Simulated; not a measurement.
# Rb2Pt (built on the sites of a database entry of Li2Pd), mode at q = (0, 0, -0.5) of 67.5i cm⁻¹, pattern of space group no. 191: energy from the parent against largest atomic shift, fitted and tested on a withheld row

System: Rb2Pt (built on the sites of a database entry of Li2Pd), mode at q = (0, 0, -0.5) of 67.5i cm⁻¹, pattern of space group no. 191, 4 Rb and 2 Pt in the cell. Cell as run: a = 5.401, b = 5.401, c = 6.400 Å, angles 90.0, 90.0, 60.0°, 6 atoms. From the study “Rb2Pt (built on the sites of a database entry of Li2Pd): following an unstable mode”.

Method: DFT LDA, scalar-relativistic, plane waves, norm-conserving pseudopotentials. Settings shared by all rows: cutoff 1142.88 eV, Methfessel-Paxton occupations, smearing width 0.2 eV. Each path keeps the symmetry of its pattern, so a lower phase may lie along a pattern not tried. The q mesh stands for a supercell only 6.4 Å across, so branches between the solved wavevectors are rough. Spin-orbit coupling is left out, which can matter for the heavy elements here. The starting cell was built on a prototype and not taken from a measurement, so the phase need not exist.

Computed values, one withheld:

| largest atomic shift (Å) | energy from the parent (meV/atom) |
| --- | --- |
| 0 | 0.00 |
| 0.04 | -0.81 |
| 0.08 | -3.17 |
| 0.14 | -9.03 |
| 0.22 | -18.26 |
| 0.32 | -18.92 |
| 0.45 | ? |

**Question.** Choose a law, fit it, and give the withheld energy from the parent (largest atomic shift = 0.45 Å).

**Law.** Measured from the parent, where it is zero, the energy is expanded in even powers of the amplitude, as for a mode whose two signs are alike. In symbols, E = c2 u² + c4 u⁴ + c6 u⁶, with energy from the parent in meV/atom.

**Fit.** Least squares on 5 rows gives c2 = -510.096, c4 = 2356.76 and c6 = 8010.75.

```
largest atomic shift (Å)  computed      fit  computed − fit
                    0.04     -0.81   -0.810           0.000
                    0.08     -3.17   -3.166          -0.004
                    0.14     -9.03   -9.032           0.002
                    0.22    -18.26  -18.260           0.000
                    0.32    -18.92  -18.920           0.000
```

The quadratic term is negative, so the parent is unstable along this mode; the fit's minimum lies at u = 0.278 Å, 21.6 meV/atom down.

**Prediction.** At largest atomic shift = 0.45 Å the law predicts 59.867 meV/atom. The computed value is 63.41 meV/atom, 3.543 above the prediction (5.9 % of it). The row lies beyond the fitted rows, so this is an extrapolation. The miss is 1700 times the rms residual of the fit, 0.002.

So the prediction fails: the law follows the fitted rows but not this one.

Measured cost of this study's runs, whether or not they are used above (Rb2Pt, cutoff 1142.9 eV), all on 8 threads of Arm Neoverse V2, shared host:

| run | level | atoms | k-mesh | q-mesh | runs | wall time |
| --- | --- | --- | --- | --- | --- | --- |
| SCF | LDA | 3 | 6×6×6 | – | 1 | 2.1 s |
| cell relaxation | LDA | 3 | 9×9×12 | – | 1 | 39 s |
| cell relaxation | LDA | 3 | 9×9×14 | – | 1 | 16 s |
| cell relaxation | LDA, spin-orbit | 3 | 9×9×14 | – | 1 | 31 s |
| cell relaxation | LDA | 3 | 9×9×16 | – | 1 | 23 s |
| DFPT phonons | LDA | 3 | 9×9×16 | – | 1 | 74 s |
| DFPT phonons | LDA | 3 | 10×10×16 | 2×2×2 | 1 | 4.7 min |
| SCF | LDA | 6 | 8×8×8 | – | 8 | 21 to 29 s each |
| cell relaxation | LDA | 6 | 8×8×8 | – | 2 | 1.9 to 3.2 min each |
| SCF | LDA | 6 | 9×9×6 | – | 7 | 11 to 14 s each |

[Logs are printed without paths, hosts, clocks, repeated set-up lines and the standing remarks that a program may print on its own settings, such as how far it seeks lower states.]

[Hosts, paths, dates, database ids (printed as entryN), source tags and the programs' standing remarks are cut or masked in the printed files.]
